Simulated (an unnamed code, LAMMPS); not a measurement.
# Charge trapping in a frame of amorphous polyethylene with carbon dioxide (capped chains of 6 units) from 480 K (106 atoms), part 2 of 4

Aim: add and remove one electron in a frame of amorphous polyethylene with carbon dioxide (capped chains of 6 units) from 480 K (106 atoms), with atoms held and relaxed, and read trapping energy and localisation.

unnamed code; Kohn-Sham DFT, LDA, PAW (set soft_2), plane waves.

The cell: 34 C, 60 H and 12 O. The network of contacts between molecules at the start is that of the classical potential that made the cell. The Brillouin zone is sampled at Γ only, in a cell whose shortest periodic width is 11 Å.

So far. Step 2 (Single point at the start): The r.m.s. force at the start is 2.4 eV/Å. Step 3 (Relaxation): The relaxation converged after 46 steps, 26.5 eV below its start, with a largest force component of 0.016 eV/Å.

**4. Single point at the relaxed geometry**

One more single point at the end of the walk gives the fuller output and checks the residual forces.

input.yaml reads:

```yaml
crystal:
  lattice:
    - [11.02438, 0.0, 0.0]
    - [0.0, 11.02438, 0.0]
    - [0.0, 0.0, 11.02438]
  atoms:
    - { symbol: C, position: [0.45572, 0.25499, 0.88462] }
    - { symbol: C, position: [0.36728, 0.15989, 0.92769] }
    - { symbol: C, position: [0.23846, 0.20639, 0.93152] }
    - { symbol: C, position: [0.14494, 0.11193, 0.96542] }
    - { symbol: C, position: [0.16315, 0.05788, 0.08994] }
    - { symbol: C, position: [0.06173, 0.97508, 0.12952] }
    [... 94 atom lines left out ...]
    - { symbol: O, position: [0.93503, 0.25336, 0.16096] }
    - { symbol: C, position: [0.00404, 0.32717, 0.13137] }
    - { symbol: O, position: [0.07221, 0.40169, 0.10088] }
    - { symbol: O, position: [0.28245, 0.48345, 0.75419] }
    - { symbol: C, position: [0.28748, 0.49915, 0.85822] }
    - { symbol: O, position: [0.29382, 0.51547, 0.96216] }
kpoints:
  mp_grid: { grid: [1, 1, 1] }
hamiltonian:
  xc: lda
scf:
  occupations: { method: fermi_dirac, width: 0.025 }
output:
  forces: true
  stress: true
  populations: true
  dos:
    method: { smearing: { sigma: 0.08 } }
    de: 0.1
    projected: { site_lists: { C: [C], H: [H], O: [O] } }
  eigenvalues: true
  write_density: true
  write_potential: true
  volumetric_format: npy
  elf: true
```

Command:

```console
$ dft run input.yaml --threads 4 --pin off --max-ram 8192MiB --backend cpu --events-out ev --progress --plain --runs-dir out
```

Numbers of over 12 decimals in the logs are rounded to 6 here.

Log:

```text
[...]
Crystal: 106 atoms, lattice volume = 1339.870 Å³
Basis set: ecut = 420 eV, 26145 PW (Γ)
Bands: 240, of which v1, the nominal top of the filled ones, is band 134 counted from 1 (133 counted from 0)
Symmetry: 1 space group operations
[...]
k-points: 1
[...]
SCF iter   1: F=—  HF=-15863.818247 eV  |F-HF|=—  |Δ(HF+E_count)|=         —  Δρ=8.21e-3  dr2=1.10e0  ethr=1.77e-3  ⟨swp⟩=7.0  Hψ=1116  notcnv=0  defer=39
[...]
SCF iter  11: F=-15863.446772 eV  HF=-15863.446772 eV  |F-HF|=2.82e-7  |Δ(HF+E_count)|=   2.36e-6  Δρ=1.71e-6  dr2=6.02e-8  ethr=3.73e-11  ⟨swp⟩=25.0  Hψ=2205  notcnv=0
SCF 1 converged in 11 iterations: F = -15863.446772 eV  dr2 = 6.02e-8
[...]
WARN: The output density's exchange-correlation potential varies sharply where the density is thin. Do not read a vacuum level from v_tot or v_xc, or from such a field of the output density. On a cell that repeats whose density bears no net charge and no dipole along the vacuum's axis use v_es (v_loc + v_h of the components); [...]
SCF converged after 11 iterations
Free energy (F): -15863.446772 eV
[...]
Internal energy: -15863.446772 eV  (E = F + TS)
E sigma→0 (E₀):  -15863.446772 eV
Fermi energy:    -0.371870 eV
[...]
--- Forces (eV/Å), atoms counted from 1 ---
  atom   1  C     -0.00039716    -0.00055033    -0.00288070
  atom   2  C      0.00206013    -0.00048754     0.00011331
  atom   3  C      0.00091166     0.00287176    -0.00329150
  atom   4  C     -0.00320978    -0.00410991    -0.00275753
  atom   5  C      0.00408955     0.00523068    -0.00535587
  atom   6  C     -0.00052111    -0.00121959     0.00593471
  atom   7  C      0.00320027     0.00228522     0.00128481
  atom   8  C      0.00242067    -0.00394225    -0.00015575
  atom   9  C     -0.00036004    -0.00415479    -0.00476246
  atom  10  C      0.00171900     0.00354390     0.00025779
  atom  11  C     -0.00306586    -0.00004436     0.00321545
  atom  12  C     -0.00002006     0.00143152    -0.00026515
  atom  13  C      0.00259909    -0.00225465     0.00607140
  atom  14  C     -0.00155096     0.00237584    -0.00433002
[...]
atom 105  C      0.00169330     0.00299012     0.01598897
  atom 106  O     -0.00124022    -0.00139125    -0.00888833
  max |Σ_I F_I| component: 2.39e-4 eV/Å
--- Stress (GPa, compression-positive) ---
       -0.275206      -0.075905       0.012660
       -0.075905      -0.265912       0.013450
        0.012660       0.013450      -0.239953
  P = ⅓ Tr σ = -0.2604 GPa (-2.604 kbar)
--- Band table (eV) ---
[...]
--- Löwdin populations: 106 sites ---
  site symbol       q [e]
     0      C      4.4854
     1      C      4.2795
     2      C      4.2842
[...]
105      O      6.2564
  spilling = 0.011551 (of n_electrons = 268.000000)
```

Run time: 7.8 s. Hardware: 4 threads of Intel Xeon Platinum 8488C (Sapphire Rapids), shared host; peak memory 1.2 GiB.

The program notes that the exchange-correlation potential is rough where the density is thin.

Read from the output:

```yaml
free_energy: -15863.4468 eV
free_energy_per_atom: -149.6552 eV/atom
scf_cycles: 11
pressure: -0.2604 GPa
r_m_s_force_component: 0.00461 eV/Å
longest_force: 0.02345 eV/Å
fermi_energy: -0.3719 eV
spacing_of_highest_filled_and_lowest_empty_level: 5.41 eV
spilling_of_the_projection: 0.01155
```

Löwdin charges by element and coordination (they lack the spilled electrons, 0.029 e an atom on average):

| element | coordination | atoms | mean charge (e) | spread | least | most |
| --- | --- | --- | --- | --- | --- | --- |
| C | all | 34 | -0.123 | 0.403 | -0.492 | 0.740 |
| C | 2 | 6 | 0.735 | 0.0045 | 0.726 | 0.740 |
| C | 4 | 28 | -0.307 | 0.0738 | -0.492 | -0.259 |
| H | all | 60 | 0.172 | 0.0119 | 0.147 | 0.200 |
| O | all | 12 | -0.252 | 0.0053 | -0.260 | -0.242 |

Density of states as counts of states in windows of 1 eV (from the Fermi level), total and the larger projections:

| from (eV) | to (eV) | total | C p | H s | O p | C s |
| --- | --- | --- | --- | --- | --- | --- |
| -14 | -13 | 4.0 | 0.9 | 0.9 | 0.0 | 2.2 |
| -13 | -12 | 4.0 | 1.0 | 0.9 | 0.0 | 2.0 |
| -12 | -11 | 4.0 | 1.1 | 1.0 | 0.0 | 1.9 |
| -11 | -10 | 9.9 | 3.0 | 2.9 | 0.2 | 3.6 |
| -10 | -9 | 27.1 | 5.9 | 4.5 | 8.2 | 4.5 |
| -9 | -8 | 35.0 | 10.4 | 0.8 | 20.2 | 0.5 |
| -8 | -7 | 11.6 | 7.9 | 2.6 | 0.5 | 0.1 |
| -7 | -6 | 22.0 | 16.5 | 4.5 | 0.4 | 0.3 |
| -6 | -5 | 26.7 | 11.8 | 4.1 | 10.3 | 0.2 |
| -5 | -4 | 33.6 | 14.2 | 6.1 | 12.9 | 0.2 |
| -4 | -3 | 34.7 | 21.3 | 12.4 | 0.5 | 0.2 |
| -3 | -2 | 11.5 | 6.9 | 4.4 | 0.1 | 0.0 |
| -2 | 2 | 0.0 | 0.0 | 0.0 | 0.0 | 0.0 |
| 2 | 3 | 2.0 | 0.2 | 0.4 | 0.1 | 0.5 |
| 3 | 4 | 35.8 | 13.4 | 3.0 | 10.0 | 2.7 |
| 4 | 5 | 18.8 | 2.3 | 4.7 | 0.4 | 2.5 |

The curve was stored every 0.100 eV, coarse against its broadening of 0.08 eV, so these counts are rough.

Between -25 and -14 eV lie 44 more states.

The levels nearest the highest filled one (over half full), pooled over k-points and spins:

| level less the highest filled one (eV) | occupation |
| --- | --- |
| -0.279 | 2 |
| -0.182 | 2 |
| -0.107 | 2 |
| -0.104 | 2 |
| -0.0273 | 2 |
| 0 | 2 |
| 5.41 | 0 |
| 5.86 | 0 |
| 5.97 | 0 |
| 6.06 | 0 |
| 6.08 | 0 |
| 6.14 | 0 |

Electrostatic potential energy in the bc plane at fractional x = 0.058, with atoms of C and H and O within 0.2 Å of it. With pseudopotentials it is smooth inside the atoms' cores, unlike the true potential.

Ten even steps from '0' (-47 eV) to '9' (4 eV), each cell a mean:
```
9998238999999999999999999999999
9998669999999999999999999999999
9999999999999999845899999999999
9999999999999999844678888899999
9999999999999999986456225899999
9999999999999999998774003899999
9999999999999999999997436899999
9999999999999999999999999999999
9999999999999999999999999999998
3899999999852379999999999999841
1699998999710057999999999998610
5899984564542340699999999998852
9999997610068886899999999999999
9999999831279999999999999999999
9999999987899999999999999999999
7899999999999999999999999999998
6899999999999999999999999887456
8999999999999999999999999883005
8999999999999999999999999986226
5899999987778899999999999998753
0699999985321379999999999999610
3799999987510169999988999996421
8999999998864589999987899984278
9999889999999999999999999998899
```
Columns run along b (11.0 Å; values clipped at the 3rd and 97th percentile), rows up along c (11.0 Å). Atoms in or near the plane, at fractional coordinates: C at (0.98, 0.13), H at (0.15, 0.96), H at (0.90, 0.06), C at (0.74, 0.77), C at (0.30, 0.46), C at (0.40, 0.55), H at (0.57, 0.87), H at (0.49, 0.51), O at (0.98, 0.56), O at (0.40, 0.10).

Valence density in the bc plane at fractional x = 0.058, with atoms of C and H and O within 0.2 Å of it. It is the smooth field of the valence electrons, not physical close to the nuclei.

Ten steps, logarithmic in the rise over the least value, from '0' (0.0 e/Å³) to '9' (6.8 e/Å³), each cell a mean:
```
1235663100000000000111100000100
1234553100000000122211011000000
1122221000000001355432223210000
0000000000000001466654455421000
0000000000000001345666666421000
0000000000000001234556776521000
0000000000000000122334566521000
1000000000011110011112344321011
3210000001234421000000111111234
8520001112456643100000000012578
9631123334567765310000000013689
7421135666666666420000000013578
3210124667764444310000000011233
1000013467643211100000011111111
1100001345532100000000123321112
4210001233321000000000123443344
5310001222111000000000123455666
4210001111110000000000112456766
4210000112221100000111112245666
5421001123455421001111111124566
6532101235678852101233211123567
6532100124689963101345421125676
4322211112467752001355431135654
2223432101233321001233310013332
```
Columns run along b (11.0 Å), rows up along c (11.0 Å). Atoms in or near the plane, at fractional coordinates: C at (0.98, 0.13), H at (0.15, 0.96), H at (0.90, 0.06), C at (0.74, 0.77), C at (0.30, 0.46), C at (0.40, 0.55), H at (0.57, 0.87), H at (0.49, 0.51), O at (0.98, 0.56), O at (0.40, 0.10).

Between filled and empty levels lie 5.41 eV (at Γ alone); a local or semilocal functional tends to put such gaps too low. In a disordered cell it changes from sample to sample, and tail or defect levels can set it. Mean Löwdin charges: C -0.12, H +0.17, O -0.25 e (they miss 1.2 % of the electrons, so they add up to more than the cell's charge). The largest share in the top eV of filled states is C p (61 % of the projected weight), and in the lowest eV of empty states C p (42 % of the projected weight).

**5. An extra electron, atoms held**

The electron count changes by one with the atoms held: a vertical process, on a uniform background, with spin and a narrow Fermi–Dirac smearing. Its energy against the neutral cell hangs on the program's zero of potential.

input.yaml reads:

```yaml
crystal:
  lattice:
    - [11.02438, 0.0, 0.0]
    - [0.0, 11.02438, 0.0]
    - [0.0, 0.0, 11.02438]
  atoms:
    [... the 106 atom lines of step 4 ...]
total_charge: -1
kpoints:
  mp_grid: { grid: [1, 1, 1] }
hamiltonian:
  xc: lda
scf:
  occupations: { method: fermi_dirac, width: 0.01 }
  lower_state_search: "off"
output:
  forces: true
  stress: true
  populations: true
  dos:
    method: { smearing: { sigma: 0.15 } }
    de: 0.1
    projected: { site_lists: { C: [C], H: [H], O: [O] } }
  eigenvalues: true
  write_density: true
  write_potential: true
  volumetric_format: npy
magnetization:
  spin_polarized: true
  initial_magnetization: 1
```

Log:

```text
[...]
Crystal: 106 atoms, lattice volume = 1339.870 Å³
Basis set: ecut = 420 eV, 26145 PW (Γ)
Bands: 241, of which v1, the nominal top of the filled ones, is band 135 counted from 1 (134 counted from 0)
Symmetry: 1 space group operations
[...]
k-points: 1
[...]
Starting moments: Σ|m| = 1 μB on 106 of 106 sites
[...]
SCF iter   1: F=—  HF=-15938.963533 eV  |F-HF|=—  |Δ(HF+E_count)|=         —  Δρ=5.23e-2 (↑5.20e-2 ↓5.23e-2)  dr2=2.08e2  dr2_m=2.42e-2  M=1.000 μB ∫|m|=1.015 μB  β_m=1.00  ethr=3.10e-3  ⟨swp⟩=6.0  Hψ=2276  notcnv=0  defer=49
[...]
spin=Collinear: Resta preconditioning applied to the charge; magnetization (m = ρ↑ − ρ↓) channel mixes plain (no charge-response kernel on spin).
SCF iter   2: F=—  HF=-15887.163367 eV  |F-HF|=—  |Δ(HF+E_count)|=         —  Δρ=3.08e-2 (↑3.08e-2 ↓3.08e-2)  dr2=6.67e1  dr2_m=6.02e-3  M=0.995 μB ∫|m|=1.020 μB  β_m=0.30  ethr=3.10e-3  ⟨swp⟩=3.0  Hψ=829  notcnv=0  defer=199
[...]
SCF iter   8: F=—  HF=-15861.220100 eV  |F-HF|=—  |Δ(HF+E_count)|=   3.77e-3  Δρ=2.61e-4 (↑2.60e-4 ↓2.61e-4)  dr2=1.13e-3  dr2_m=6.20e-4  M=0.988 μB ∫|m|=1.015 μB  β_m=0.30  ethr=1.50e-6  ⟨swp⟩=4.0  Hψ=487  notcnv=0  defer=204
[...]
spin-set hold released at iteration 8 (site moments contracting): the magnetisation degrees of freedom join the quasi-Newton model from the next iteration; the mixer history was flushed
SCF iter   9: F=—  HF=-15861.221947 eV  |F-HF|=—  |Δ(HF+E_count)|=   1.85e-3  Δρ=1.86e-4 (↑1.86e-4 ↓1.86e-4)  dr2=5.71e-4  dr2_m=3.27e-4  M=0.992 μB ∫|m|=1.020 μB  β_m=0.65  ethr=4.20e-7  ⟨swp⟩=2.5  Hψ=384  notcnv=0  defer=204
SCF iter  10: F=—  HF=-15861.224358 eV  |F-HF|=—  |Δ(HF+E_count)|=   2.41e-3  Δρ=3.62e-5 (↑3.62e-5 ↓3.55e-5)  dr2=8.32e-5  dr2_m=4.18e-6  M=0.997 μB ∫|m|=1.028 μB  β_m=0.70  ethr=2.12e-7  ⟨swp⟩=3.5  Hψ=524  notcnv=0  defer=204
[...]
SCF iter  16: F=-15861.223241 eV  HF=-15861.223241 eV  |F-HF|=1.10e-9  |Δ(HF+E_count)|=   5.36e-6  Δρ=4.81e-7 (↑4.81e-7 ↓4.34e-7)  dr2=1.17e-8  dr2_m=4.22e-10  M=0.997 μB ∫|m|=1.029 μB  β_m=0.63  ethr=1.59e-11  ⟨swp⟩=8.0  Hψ=2695  notcnv=0
SCF iter  17: F=-15861.223241 eV  HF=-15861.223241 eV  |F-HF|=9.28e-11  |Δ(HF+E_count)|=   4.29e-9  Δρ=2.34e-7 (↑2.08e-7 ↓2.34e-7)  dr2=2.84e-9  dr2_m=9.12e-11  M=0.997 μB ∫|m|=1.029 μB  ethr=4.34e-12  ⟨swp⟩=6.0  Hψ=2041  notcnv=0
SCF 1 converged in 17 iterations: F = -15861.223241 eV  dr2 = 2.84e-9
[...]
SCF converged after 17 iterations
Magnetization: 0.9972 μB (134.9986 up, 134.0014 down)
Absolute magnetization: 1.0286 μB (∫|ρ↑−ρ↓|, with the PAW one-centre terms)
[...]
Per-site moments (μB) at R_I (Å): [(0.00221912, 0.454174), (0.00161213, 0.456153), (0.00154117, 0.456981), (0.00156809, 0.456823), (0.00077229, 0.456326), [...]
Free energy (F): -15861.223241 eV
[...]
Internal energy: -15861.223027 eV  (E = F + TS)
E sigma→0 (E₀):  -15861.223134 eV
Entropy (-TS):   -0.000214 eV (-0.002 meV/atom)
Fermi energy:    2.188048 eV
[...]
Σ components = -15861.223241   (vs F -15861.223241, Δ=0.00e0)
--- Forces (eV/Å), atoms counted from 1 ---
  atom   1  C     -0.05782524    -0.02008965     0.04694369
  atom   2  C      0.02647101     0.00673716    -0.00185270
  atom   3  C     -0.02698337    -0.01606783     0.02810157
  atom   4  C      0.00809055     0.00081620    -0.01741797
[...]
atom 106  O     -0.00975676    -0.05050534     0.17789603
  max |Σ_I F_I| component: 1.59e-4 eV/Å
--- Stress (GPa, compression-positive) ---
       -0.302869      -0.124513       0.047933
       -0.124513      -0.323091      -0.012198
        0.047933      -0.012198      -0.243932
  P = ⅓ Tr σ = -0.2900 GPa (-2.900 kbar)
--- Band table (eV) ---
[...]
--- Löwdin populations: 106 sites ---
  site symbol       q [e]    m [muB]
     0      C      4.4958     0.0127
     1      C      4.2863     0.0073
     2      C      4.2899     0.0063
[...]
105      O      6.2626     0.0033
  spilling = 0.013023 (of n_electrons = 269.000000)
```

It took 23 s on 4 threads; peak memory 1.9 GiB; 84 s of CPU time.

An extra electron, atoms held: the energy stands 2.22 eV above that of the reference, with a moment of 1.00 μB.

The levels nearest the highest filled one (over half full), pooled over k-points and spins:

| level less the highest filled one (eV) | occupation |
| --- | --- |
| -5.32 | 1 |
| -5.30 | 1 |
| -5.30 | 1 |
| 0 | 0.999 |
| 0.131 | 0.001 |
| 0.449 | 0 |
| 0.561 | 0 |
| 0.589 | 0 |

Spin density in the bc plane at fractional x = 0.058, with atoms of C and H and O within 0.2 Å of it.

Ten even steps from '0' (-0.04 × 1e-2 e/Å³) to '9' (1.37 × 1e-2 e/Å³), each cell a mean:
```
0000000000000000000000000000000
0000000000000000000000000000000
0000000000000000000000000000000
0000000000000000001000000000000
0000000000000000012100001000000
0000000000000000001000035100000
0000000000000000000000023100000
0000000000000000000000000000000
0000000000000000000000000000000
0000000000002530000000011110012
0000000000001541000011111111047
0000000000000110001111111221001
0000000001100000011111111111100
0000000010000000111111111111000
0000000000000001111111000000000
0000000000000011111110000000000
0000000000000011111110000000000
0000000000000111111110000000100
0000000001110011111111000000100
0000000112100001112111000000000
0000001123125100111100000000011
0000001122049200111000000000122
0000001121001000000000000000011
0000000111000000000000000000000
```
Columns run along b (11.0 Å), rows up along c (11.0 Å). Atoms in or near the plane, at fractional coordinates: C at (0.98, 0.13), H at (0.15, 0.96), H at (0.90, 0.06), C at (0.74, 0.77), C at (0.30, 0.46), C at (0.40, 0.55), H at (0.57, 0.87), H at (0.49, 0.51), O at (0.98, 0.56), O at (0.40, 0.10).

[end of part 2 of 4]

[Logs are printed without paths, hosts, clocks, repeated set-up lines and the standing remarks that a program may print on its own settings, such as how far it seeks lower states.]

[Hosts, paths, dates, database ids (printed as entryN), source tags and the programs' standing remarks are cut or masked in the printed files.]
